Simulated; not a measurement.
Computed results, one entry a study.

Lattice dynamics of KVSe3 (model cell, started as cubic perovskite with V in the octahedra). It takes space group Pm-3m (No. 221, cubic). Conventional cell: a = 4.859 Å, b = 4.859 Å, c = 4.859 Å, α = 90.00°, β = 90.00°, γ = 90.00°. Nearest to K lie 12 Se at 3.44 Å. Nearest to V lie 6 Se at 2.43 Å. Nearest to Se lie 2 V at 2.43 Å and 4 K at 3.44 Å. Farther neighbours and most contacts between anions are not listed. The calculation used DFT PBEsol, scalar-relativistic, plane waves, PAW; PAW set soft_1, with cutoff 420 eV, 8×8×8 k-mesh, 2×2×2 q-mesh, Methfessel-Paxton occupations, smearing width 0.2 eV, PAW set soft 1 in one of its runs. The space group after relaxation (within 0.01 Å) is Pm-3m, the volume per atom is 22.9 Å³ and the electronic character is no gap on this mesh. The highest optical mode at the zone centre (no LO-TO term) is 211 cm⁻¹, the lowest optical zone-centre mode is -106 cm⁻¹ and the lowest mode on the q mesh (acoustic modes at Γ apart) is -106 cm⁻¹. The highest frequency on the path or at a solved wavevector is 256 cm⁻¹. For “imaginary modes on the 2×2×2 q mesh” the answer is yes. It took 4 runs, 4.3 min in all on 8 threads of Arm Neoverse V2, shared host (the runs of this entry). Modes are clearly imaginary (beyond 10i cm⁻¹) at 4 of the 4 irreducible wavevectors, most at Γ (105.7i cm⁻¹), so this structure is not a minimum of the energy. The optical modes at Γ span -106 to 211 cm⁻¹ (negative means imaginary). The structure was built from a prototype and need not be the compound's stable phase. The program's warnings: eigensolver not converged and vibrations at or below zero. With no gap, or one that is small against the smearing, the frequencies hang on the k mesh and the smearing, most of all near Kohn anomalies. The phonon runs are without spin polarisation, although V often carries a moment. The PAW files were made for PBE and serve the other functionals too. A phonon run warned that its eigensolver left some bands unconverged in a pass. The starting cell was built on a prototype and not taken from a measurement, so the phase need not exist. These are harmonic frequencies at zero temperature: anharmonic shifts, linewidths and thermal expansion are left out.

```xyz
5
Lattice="4.8592 0.0000 0.0000 0.0000 4.8592 0.0000 0.0000 0.0000 4.8592" Properties=species:S:1:pos:R:3 pbc="T T T"
K     0.0000    0.0000    0.0000
V     2.4296    2.4296    2.4296
Se    2.4296    2.4296    0.0000
Se    2.4296    0.0000    2.4296
Se    0.0000    2.4296    2.4296
```

[Logs are printed without paths, hosts, clocks, repeated set-up lines and the standing remarks that a program may print on its own settings, such as how far it seeks lower states.]

[Hosts, paths, dates, database ids (printed as entryN), source tags and the programs' standing remarks are cut or masked in the printed files.]
